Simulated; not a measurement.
# Simulated STM of Fe monolayer on Ta(100), started ferromagnetic

What would an STM show on Fe monolayer on Ta(100), started ferromagnetic at several biases?

Calculated with an electronic-structure code; plane-wave DFT, PBE, built-in PAW, in the first sound run; inputs show where later runs differ.

## 1. Set-up

The cell holds 12 atoms: 10 Ta and 2 Fe. Its edges and angles: a = 4.681 Å, b = 4.681 Å, c = 25.053 Å, α = 90.0°, β = 90.0°, γ = 90.0°. Vacuum lies along c.

## 2. Relaxation

The structure is relaxed first, because levels and dipoles at a surface follow the positions of the outer atoms.

Contents of input.yaml:

```yaml
crystal:
  lattice:
    - [4.6810468915, 0.0, 0.0]
    - [0.0, 4.6810468915, 0.0]
    - [0.0, 0.0, 25.0530352941]
  atoms:
    - { symbol: Ta, position: [0.0, 0.5, 0.3392802469] }
    - { symbol: Ta, position: [0.5, 0.0, 0.3392802469] }
    - { symbol: Ta, position: [0.0, 0.0, 0.4053401067] }
    - { symbol: Ta, position: [0.5, 0.5, 0.4053401067] }
    - { symbol: Ta, position: [0.0, 0.5, 0.4713999666] }
    - { symbol: Ta, position: [0.5, 0.0, 0.4713999666] }
    - { symbol: Ta, position: [0.0, 0.0, 0.5374598264] }
    - { symbol: Ta, position: [0.5, 0.5, 0.5374598264] }
    - { symbol: Ta, position: [0.0, 0.5, 0.6035196862] }
    - { symbol: Ta, position: [0.5, 0.0, 0.6035196862] }
    - { symbol: Fe, position: [0.0, 0.0, 0.6607197531], spin: 3.0 }
    - { symbol: Fe, position: [0.5, 0.5, 0.6607197531], spin: 3.0 }
magnetization:
  spin_polarized: true
kpoints:
  mp_grid: { grid: [6, 6, 1] }
hamiltonian:
  xc: pbe
scf:
  occupations: { method: fermi_dirac, width: 0.1 }
  convergence: { dr2_threshold: 1.0e-08 }
efield:
  axis: 3
  dipole_correction: true
  ramp_position: 0.97
  ramp_width: 0.06
relax:
  f_tol: 0.015
  max_steps: 90
  constraints: [{ sites: [0, 1, 2, 3] }]
output:
  write_potential: true
  write_density: true
  volumetric_format: npy
```

The run is started by

```
> dft run input.yaml --threads 4 --pin off --max-ram 6144MiB --backend cpu --events-out ev --progress --plain --runs-dir out
```

Numbers of over 12 decimals in the logs are rounded to 6 here.

The program printed:

```text
Engine: dft, x86_64-unknown-linux-gnu
Pseudopotentials: kind: paw
Pseudopotential: Ta, paw, valence charge 13, recommended cutoff 420 eV (normal), Ta.paw
Pseudopotential: Fe, paw, valence charge 16, recommended cutoff 420 eV (normal), Fe.paw
Functional definition: PBE
  parameter kappa = 0.804
  parameter beta = 0.066725
  exchange = pbe_x(kappa = kappa, mu = beta*pi^2/3)
  correlation = pbe_c(beta = beta)
Crystal: 12 atoms, lattice volume = 548.967 Å³
Basis set: ecut = 420 eV, 10723 PW (Γ), exchange–correlation on 64×64×360 points (8 copies of the dense FFT grid, shifted against one another)
Bands: 101, of which v1, the nominal top of the filled ones, is band 81 counted from 1 (80 counted from 0)
Symmetry: 16 space group operations
k-points: 10 of 36
Non-local potential: Ta, projectors of the file, l = 0: 3, l = 1: 2, l = 2: 2, l = 3: 1
Non-local potential: Fe, projectors of the file, l = 0: 3, l = 1: 2, l = 2: 3, l = 3: 1
PAW form: soft (Blöchl's): semilocal exchange-correlation on the pseudo side does not see the compensation charge
PAW one-centre angular grid: Ta, 590 points (default); XC on 64 Gauss nodes
PAW one-centre angular grid: Fe, 590 points (default); XC on 64 Gauss nodes
Initial density: superposition of atomic densities (neutral atoms: chi_scale 0, normalization atom)
Starting moments: Σ|m| = 6 μB on 2 of 12 sites
Initial wavefunctions: pseudopotential atomic-orbital guess
Functional: x = pbe(κ = 0.804, μ = 0.219515), c = pbe(β = 0.066725)
SCF iter   1: F=—  HF=-108285.136094 eV  |F-HF|=—  |Δ(HF+E_count)|=         —  Δρ=2.47e-2 (↑2.10e-2 ↓2.47e-2)  dr2=1.33e2  dr2_m=2.04e-1  M=5.269 μB ∫|m|=6.915 μB  β_m=1.00  ethr=3.10e-3  p=-0.000 e·Å  D=-9.07e-7 V/Å  ΔV_dip=0.00 eV  dr2_dipole=2.37e0  V_vac-E_F(+/−)=7.27/7.27 eV  ⟨swp⟩=9.8  Hψ=9682  notcnv=0
Mixer restart at iter 1: flushing history
efield: sawtooth ramp at fractional position 0.9700 (set: `efield.ramp_position`, or a place that a band, a saddle search or an elastic batch's reference lends), width 0.0600; the density the first Hamiltonian is built on has a dipole p = -0.000 e·Å; the dipole correction subtracts the counter field D = -9.07e-7 V/Å, which shifts the + side's vacuum level by +0.00 eV against the − side's; the planar-averaged density in the ramp window peaks in size at 8.9e-6 e/Å³
preconditioner: auto → LDOS  [metal: Δε(μ)=0.047 eV  Ē_g=4.346 eV  σ=0.100 eV  W_gap=0.12  n_scr=112 (ndim 8)  ℏωp=12.9 eV  f_vac=0.528  D(μ)=9.06/eV (n_scr^D=48)]
spin=Collinear: LDOS preconditioning applied to the charge; magnetization (m = ρ↑ − ρ↓) channel mixes plain (no charge-response kernel on spin).
SCF iter   2: F=—  HF=-108277.701526 eV  |F-HF|=—  |Δ(HF+E_count)|=    7.43e0  Δρ=1.31e-2 (↑1.29e-2 ↓1.31e-2)  dr2=2.35e1  dr2_m=1.30e-2  M=4.922 μB ∫|m|=7.300 μB  β_m=0.35  ethr=3.10e-3  p=-0.311 e·Å  D=-1.02e-1 V/Å  ΔV_dip=2.56 eV  dr2_dipole=5.83e0  V_vac-E_F(+/−)=6.35/3.79 eV  ⟨swp⟩=6.0  Hψ=5228  notcnv=0  defer=16
density mixer auto → msr1: a metal under ldos (density of states about μ 2.08 of a free-electron gas's, 112 screened modes)
SCF iter   3: F=—  HF=-108276.796725 eV  |F-HF|=—  |Δ(HF+E_count)|=   9.05e-1  Δρ=9.05e-3 (↑9.05e-3 ↓8.19e-3)  dr2=9.39e0  dr2_m=1.62e-2  M=4.856 μB ∫|m|=7.339 μB  β_m=0.61  ethr=3.10e-3  p=-0.234 e·Å  D=-7.72e-2 V/Å  ΔV_dip=1.93 eV  dr2_dipole=4.01e0  V_vac-E_F(+/−)=5.52/3.58 eV  ⟨swp⟩=2.5  Hψ=2617  notcnv=0  defer=16
SCF iter   4: F=—  HF=-108276.531305 eV  |F-HF|=—  |Δ(HF+E_count)|=   2.65e-1  Δρ=3.66e-3 (↑3.66e-3 ↓3.14e-3)  dr2=1.51e0  dr2_m=1.47e-2  M=4.787 μB ∫|m|=7.218 μB  β_m=0.59  ethr=3.10e-3  p=-0.055 e·Å  D=-1.83e-2 V/Å  ΔV_dip=0.46 eV  dr2_dipole=4.02e-2  V_vac-E_F(+/−)=4.55/4.09 eV  ⟨swp⟩=3.8  Hψ=2552  notcnv=0  defer=9
SCF iter   5: F=—  HF=-108276.484419 eV  |F-HF|=—  |Δ(HF+E_count)|=   4.69e-2  Δρ=2.28e-3 (↑2.28e-3 ↓1.69e-3)  dr2=1.47e-2  dr2_m=1.72e-2  M=4.699 μB ∫|m|=7.168 μB  β_m=0.79  ethr=9.30e-4  p=-0.016 e·Å  D=-5.12e-3 V/Å  ΔV_dip=0.13 eV  dr2_dipole=1.78e-3  V_vac-E_F(+/−)=4.07/3.94 eV  ⟨swp⟩=5.0  Hψ=2976  notcnv=0  defer=5
SCF iter   6: F=—  HF=-108276.504598 eV  |F-HF|=—  |Δ(HF+E_count)|=         —  Δρ=2.60e-3 (↑1.10e-3 ↓2.60e-3)  dr2=1.42e-2  dr2_m=1.65e-2  M=4.555 μB ∫|m|=6.996 μB  β_m=0.79  ethr=9.06e-6  p=-0.011 e·Å  D=-3.58e-3 V/Å  ΔV_dip=0.09 eV  dr2_dipole=1.99e-5  V_vac-E_F(+/−)=4.06/3.97 eV  ⟨swp⟩=3.4  Hψ=4607  notcnv=0  defer=4
SCF iter   7: F=—  HF=-108276.507571 eV  |F-HF|=—  |Δ(HF+E_count)|=   2.97e-3  Δρ=4.42e-4 (↑3.97e-4 ↓4.42e-4)  dr2=1.74e-2  dr2_m=1.67e-4  M=4.542 μB ∫|m|=6.968 μB  β_m=0.74  ethr=8.77e-6  p=-0.008 e·Å  D=-2.54e-3 V/Å  ΔV_dip=0.06 eV  dr2_dipole=1.53e-3  V_vac-E_F(+/−)=4.07/4.01 eV  ⟨swp⟩=3.3  Hψ=3563  notcnv=0  defer=5
SCF iter   8: F=—  HF=-108276.506868 eV  |F-HF|=—  |Δ(HF+E_count)|=   7.03e-4  Δρ=1.80e-4 (↑1.80e-4 ↓1.56e-4)  dr2=4.94e-3  dr2_m=3.43e-5  M=4.527 μB ∫|m|=6.944 μB  β_m=0.80  ethr=8.77e-6  p=-0.002 e·Å  D=-6.20e-4 V/Å  ΔV_dip=0.02 eV  dr2_dipole=1.49e-5  V_vac-E_F(+/−)=4.03/4.02 eV  ⟨swp⟩=2.8  Hψ=2546  notcnv=0  defer=2
SCF iter   9: F=—  HF=-108276.506712 eV  |F-HF|=—  |Δ(HF+E_count)|=   1.56e-4  Δρ=1.19e-4 (↑1.19e-4 ↓7.42e-5)  dr2=3.81e-4  dr2_m=7.05e-6  M=4.522 μB ∫|m|=6.937 μB  β_m=0.73  ethr=3.05e-6  p=-0.001 e·Å  D=-3.20e-4 V/Å  ΔV_dip=0.01 eV  dr2_dipole=9.90e-5  V_vac-E_F(+/−)=4.00/4.00 eV  ⟨swp⟩=2.0  Hψ=2549  notcnv=0  defer=2
SCF iter  10: F=—  HF=-108276.506714 eV  |F-HF|=—  |Δ(HF+E_count)|=   2.59e-6  Δρ=7.70e-5 (↑2.32e-5 ↓7.70e-5)  dr2=6.19e-5  dr2_m=6.71e-6  M=4.517 μB ∫|m|=6.931 μB  β_m=0.69  ethr=2.35e-7  p=-0.002 e·Å  D=-5.90e-4 V/Å  ΔV_dip=0.01 eV  dr2_dipole=2.09e-7  V_vac-E_F(+/−)=4.00/3.98 eV  ⟨swp⟩=2.5  Hψ=2916  notcnv=0  defer=2
SCF iter  11: F=—  HF=-108276.506714 eV  |F-HF|=—  |Δ(HF+E_count)|=   3.43e-7  Δρ=2.12e-5 (↑2.12e-5 ↓1.79e-5)  dr2=3.27e-6  dr2_m=1.17e-6  M=4.517 μB ∫|m|=6.930 μB  β_m=0.74  ethr=3.82e-8  p=-0.002 e·Å  D=-5.53e-4 V/Å  ΔV_dip=0.01 eV  dr2_dipole=4.31e-8  V_vac-E_F(+/−)=4.00/3.99 eV  ⟨swp⟩=2.5  Hψ=2714  notcnv=0  defer=2
SCF iter  12: F=—  HF=-108276.506716 eV  |F-HF|=—  |Δ(HF+E_count)|=   1.53e-6  Δρ=6.82e-6 (↑3.95e-6 ↓6.82e-6)  dr2=2.64e-6  dr2_m=9.47e-8  M=4.516 μB ∫|m|=6.929 μB  β_m=0.81  ethr=2.02e-9  p=-0.002 e·Å  D=-5.51e-4 V/Å  ΔV_dip=0.01 eV  dr2_dipole=9.09e-7  V_vac-E_F(+/−)=4.00/3.99 eV  ⟨swp⟩=3.2  Hψ=4061  notcnv=0  defer=2
[...]
spin=Collinear: LDOS preconditioning applied to the charge; magnetization (m = ρ↑ − ρ↓) channel mixes plain (no charge-response kernel on spin).
SCF iter   2: F=—  HF=-108276.833354 eV  |F-HF|=—  |Δ(HF+E_count)|=   4.09e-4  Δρ=9.99e-5 (↑9.99e-5 ↓7.39e-5)  dr2=5.70e-4  dr2_m=7.99e-6  M=3.820 μB ∫|m|=5.808 μB  β_m=0.33  ethr=8.57e-7  p=-0.030 e·Å  D=-9.91e-3 V/Å  ΔV_dip=0.25 eV  dr2_dipole=1.58e-5  V_vac-E_F(+/−)=4.22/3.97 eV  ⟨swp⟩=2.0  Hψ=2643  notcnv=0  defer=3
density mixer auto → msr1: a metal under ldos (density of states about μ 2.29 of a free-electron gas's, 112 screened modes)
SCF iter   3: F=—  HF=-108276.833308 eV  |F-HF|=—  |Δ(HF+E_count)|=   4.64e-5  Δρ=7.84e-5 (↑7.83e-5 ↓7.84e-5)  dr2=1.55e-4  dr2_m=2.18e-5  M=3.821 μB ∫|m|=5.811 μB  β_m=0.66  ethr=3.52e-7  p=-0.030 e·Å  D=-9.91e-3 V/Å  ΔV_dip=0.25 eV  dr2_dipole=5.09e-6  V_vac-E_F(+/−)=4.22/3.97 eV  ⟨swp⟩=1.8  Hψ=2365  notcnv=0  defer=3
SCF iter   4: F=—  HF=-108276.833322 eV  |F-HF|=—  |Δ(HF+E_count)|=   1.48e-5  Δρ=2.18e-5 (↑1.54e-5 ↓2.18e-5)  dr2=1.24e-6  dr2_m=1.63e-6  M=3.823 μB ∫|m|=5.814 μB  β_m=0.79  ethr=9.54e-8  p=-0.030 e·Å  D=-9.84e-3 V/Å  ΔV_dip=0.25 eV  dr2_dipole=2.73e-7  V_vac-E_F(+/−)=4.22/3.98 eV  ⟨swp⟩=1.9  Hψ=2580  notcnv=0  defer=3
SCF iter   5: F=—  HF=-108276.833324 eV  |F-HF|=—  |Δ(HF+E_count)|=   1.51e-6  Δρ=1.50e-5 (↑1.50e-5 ↓7.71e-6)  dr2=5.04e-7  dr2_m=6.14e-7  M=3.823 μB ∫|m|=5.815 μB  β_m=0.89  ethr=7.65e-10  p=-0.030 e·Å  D=-9.83e-3 V/Å  ΔV_dip=0.25 eV  dr2_dipole=1.67e-7  V_vac-E_F(+/−)=4.22/3.97 eV  ⟨swp⟩=3.0  Hψ=4271  notcnv=0  defer=3
SCF iter   6: F=—  HF=-108276.833324 eV  |F-HF|=—  |Δ(HF+E_count)|=   1.04e-7  Δρ=4.47e-6 (↑4.47e-6 ↓3.17e-6)  dr2=7.85e-7  dr2_m=4.59e-9  M=3.824 μB ∫|m|=5.816 μB  β_m=0.74  ethr=3.11e-10  p=-0.030 e·Å  D=-9.81e-3 V/Å  ΔV_dip=0.25 eV  dr2_dipole=2.52e-7  V_vac-E_F(+/−)=4.22/3.97 eV  ⟨swp⟩=2.1  Hψ=3772  notcnv=0  defer=3
SCF iter   7: F=—  HF=-108276.833324 eV  |F-HF|=—  |Δ(HF+E_count)|=   4.33e-8  Δρ=1.53e-6 (↑1.46e-6 ↓1.53e-6)  dr2=2.00e-8  dr2_m=1.05e-8  M=3.824 μB ∫|m|=5.816 μB  β_m=0.85  ethr=3.11e-10  p=-0.030 e·Å  D=-9.81e-3 V/Å  ΔV_dip=0.25 eV  dr2_dipole=1.01e-8  V_vac-E_F(+/−)=4.22/3.97 eV  ⟨swp⟩=2.0  Hψ=3456  notcnv=0  defer=3
SCF iter   8: F=—  HF=-108276.833324 eV  |F-HF|=—  |Δ(HF+E_count)|=   9.95e-9  Δρ=5.87e-7 (↑3.49e-7 ↓5.87e-7)  dr2=1.17e-8  dr2_m=7.86e-10  M=3.824 μB ∫|m|=5.816 μB  β_m=0.86  ethr=1.23e-11  p=-0.030 e·Å  D=-9.81e-3 V/Å  ΔV_dip=0.25 eV  dr2_dipole=5.20e-9  V_vac-E_F(+/−)=4.22/3.97 eV  ⟨swp⟩=2.7  Hψ=3505  notcnv=0  defer=3
SCF iter   9: F=-108276.833324 eV  HF=-108276.833324 eV  |F-HF|=8.29e-10  |Δ(HF+E_count)|=   5.92e-9  Δρ=2.83e-7 (↑2.83e-7 ↓2.35e-7)  dr2=1.38e-9  dr2_m=2.78e-10  M=3.824 μB ∫|m|=5.816 μB  ethr=6.17e-12  p=-0.030 e·Å  D=-9.81e-3 V/Å  ΔV_dip=0.25 eV  dr2_dipole=5.26e-10  V_vac-E_F(+/−)=4.22/3.97 eV  ⟨swp⟩=7.8  Hψ=12410  notcnv=0
SCF 5 converged in 9 iterations: F = -108276.833324 eV  dr2 = 1.38e-9
relax step   5: F+E_penalty+E_count = -108276.83332395 eV  Δ(F+E_penalty+E_count) = -1.438e-4 eV  max|allowed force component| = 1.627e-3 eV/Å  Δτ_max = 0.0053 Å  (9 SCF iters, accepted)
NSCF: frozen V_eff on 10 k-points
the band table was solved once a step of the walk had ended and its energy, with any forces and stress, was formed, with the checks that follow a solve (9434 applications of the Hamiltonian). They found nothing against the state; the energy, forces and stress were not computed again (output.eigenvalues in the input reference)
WARN: The output density's exchange-correlation potential varies sharply where the density is thin. Do not read a vacuum level from v_tot or v_xc, or from such a field of the output density. On a cell that repeats whose density bears no net charge and no dipole along the vacuum's axis use v_es (v_loc + v_h of the components); under efield.dipole_correction with no amplitude use v_es + v_field, which holds any externa [...]
SCF converged after 9 iterations
Magnetization: 3.8240 μB (82.9120 up, 79.0880 down)
Absolute magnetization: 5.8205 μB (∫|ρ↑−ρ↓|, with the PAW one-centre terms)
Spin contamination: 1.0475 ħ² per cell (⟨S²⟩ above its minimum at these occupations)
Per-site moments (μB) at R_I (Å): [(0.00869706, 1.182449), (0.00869706, 1.182449), (-0.00846769, 1.174856), (-0.00846769, 1.174856), (0.00768953, 1.174856), (0.00768953, 1.174856), (0.075735, 1.182975), (0.075735, 1.182975), (-0.227607, 1.078062), (-0.227607, 1.078062), (2.136691, 1.078062), (2.136691, 1.078062)]
Free energy (F): -108276.833324 eV
Harris-Foulkes:  -108276.833324 eV  (|F-HF|=8.29e-10)
Internal energy: -108276.340368 eV  (E = F + TS)
E sigma→0 (E₀):  -108276.586846 eV
Entropy (-TS):   -0.492956 eV (-41.080 meV/atom)
Fermi energy:    4.548452 eV
Dipole field:    D = -0.009830 V/Å  (p = -0.029821 e·Å, saw-weighted, corrected)
Work function:   Φ+ = 4.2210 eV   Φ− = 3.9747 eV
Levels:          The Fermi level and band energies are counted from a zero that moves with the ramp; work functions are not
--- Per-component energies (eV) ---
  E_band       = -3782.693244
  E_kinetic    = 4340.138369
  E_local      = -181424.075950  (includes V_loc(G=0)·N_el)
  E_nonlocal   = 590.014733
  E_hartree    = 88385.942428
  E_xc         = -2406.873249
  E_vxc        = -2325.763249  (∫ρ·V_xc dr)
  E_paw        = -86702.501918  (= ΣΔE_a)
  E_vpaw       = -1735.182082  (= ΣTr[D̂ρ^β])
  E_aug_tail   = 0.003153  (compensation charges beyond the density's cutoff)
  E_efield     = 0.000147  (sawtooth field / dipole correction)
  E_vefield    = 0.285628  (∫n·V_field dr)
  E_ewald      = 68941.011920
  E_smearing   = -0.492956  (= −TS)
  E_closure    = 0.000000  (closes the sum)
  Σ components = -108276.833324   (vs F -108276.833324, Δ=0.00e0)
--- Forces (eV/Å), atoms counted from 1 ---
  atom   1  Ta    -0.00000000     0.00000000     1.18941122
  atom   2  Ta    -0.00000000    -0.00000000     1.18941122
  atom   3  Ta    -0.00000000     0.00000000    -1.18945140
  atom   4  Ta    -0.00000000     0.00000000    -1.18945140
  atom   5  Ta     0.00000000    -0.00000000    -0.00049297
  atom   6  Ta     0.00000000     0.00000000    -0.00049297
  atom   7  Ta    -0.00000000     0.00000000    -0.00115197
  atom   8  Ta    -0.00000000    -0.00000000    -0.00115197
  atom   9  Ta     0.00000000    -0.00000000     0.00006582
  atom  10  Ta     0.00000000    -0.00000000     0.00006582
  atom  11  Fe    -0.00000000     0.00000000     0.00162748
  atom  12  Fe    -0.00000000     0.00000000     0.00162748
  max |Σ_I F_I| component: 1.64e-5 eV/Å
--- Band table (eV; the first three rows and the last of 20) ---
  k-point 0 ↑: bands = [... 77 lower, 3.8601, 4.4194, 4.4194, 4.4419, 5.0151, 5.0151, 5.0514, 5.0514, ... 16 higher]
  k-point 1 ↑: bands = [... 77 lower, 3.7219, 3.9158, 4.2782, 4.2786, 4.6305, 4.7074, 4.9342, 5.0374, ... 16 higher]
  k-point 2 ↑: bands = [... 77 lower, 3.5952, 3.6398, 3.7862, 3.9913, 4.0571, 4.2199, 4.5367, 4.5671, ... 16 higher]
  k-point 9 ↓: bands = [... 77 lower, 4.6798, 4.7467, 4.7467, 4.8412, 4.8412, 5.0524, 5.0524, 5.5455, ... 16 higher]
--- Relaxed structure (5 steps of the walk, 5 accepted, 0 SCFs on fresh bases) ---
  F+E_penalty+E_count = -108276.83332395 eV   max|allowed force component| = 1.627e-3 eV/Å
  atoms:
    - { symbol: Ta, position: [0.0, 0.5, 0.339280] }
    - { symbol: Ta, position: [0.5, 0.0, 0.339280] }
    - { symbol: Ta, position: [0.0, 0.0, 0.405340] }
    - { symbol: Ta, position: [0.5, 0.5, 0.405340] }
    - { symbol: Ta, position: [0, 0.5, 0.470119] }
    - { symbol: Ta, position: [0.5, 0, 0.470119] }
    - { symbol: Ta, position: [0, 0, 0.537417] }
    - { symbol: Ta, position: [0.5, 0.5, 0.537417] }
    - { symbol: Ta, position: [0, 0.5, 0.605471] }
    - { symbol: Ta, position: [0.5, 0, 0.605471] }
    - { symbol: Fe, position: [0, 0, 0.651887] }
    - { symbol: Fe, position: [0.5, 0.5, 0.651887] }
```

Wall time 2.9 min (4 threads of Intel Xeon Platinum 8259CL at 2.50GHz (Skylake/Cascade Lake), shared host); peak memory 1.8 GiB; 11 min of CPU time.

Step by step:

| step | energy less that of the first step (eV) | largest force component (eV/Å) |
| --- | --- | --- |
| 1 | 0.0000 | 1.1192 |
| 2 | -0.2286 | 0.6228 |
| 3 | -0.3140 | 0.1648 |
| 4 | -0.3265 | 0.0240 |
| 5 | -0.3266 | 0.0016 |

The run keeps the 16 symmetry operations that it works with, so distortions that break them were not tested.

The atoms that moved most (Å):

| atom | dx | dy | dz | length |
| --- | --- | --- | --- | --- |
| Fe11 | 0.000 | 0.000 | -0.221 | 0.221 |
| Fe12 | 0.000 | 0.000 | -0.221 | 0.221 |
| Ta9 | 0.000 | 0.000 | 0.049 | 0.049 |
| Ta10 | 0.000 | 0.000 | 0.049 | 0.049 |
| Ta6 | 0.000 | 0.000 | -0.032 | 0.032 |
| Ta5 | 0.000 | 0.000 | -0.032 | 0.032 |

This step gave:

| Property | Result |
| --- | --- |
| energy at zero smearing | -108276.5868 eV |
| total moment | 3.824 μB |
| work function, upper face | 4.221 eV |
| work function, lower face | 3.975 eV |
| dipole along the normal | -0.02982 e·Å |
| step between the vacuum levels | 0.2463 eV |

Site moment by atom:

| atom | site moment (μB) |
| --- | --- |
| Ta1 | 0.01 |
| Ta2 | 0.01 |
| Ta3 | -0.01 |
| Ta4 | -0.01 |
| Ta5 | 0.01 |
| Ta6 | 0.01 |
| Ta7 | 0.08 |
| Ta8 | 0.08 |
| Ta9 | -0.23 |
| Ta10 | -0.23 |
| Fe11 | 2.14 |
| Fe12 | 2.14 |

The relaxation took 5 steps and lowered the energy by 0.33 eV; the largest force on the free atoms ends at 0.0016 eV/Å.

The work function of the upper face is 4.22 eV.

(Continued in part 2 of 3.)

[Logs are printed without paths, hosts, clocks, repeated set-up lines and the standing remarks that a program may print on its own settings, such as how far it seeks lower states.]

[Hosts, paths, dates, database ids (printed as entryN), source tags and the programs' standing remarks are cut or masked in the printed files.]
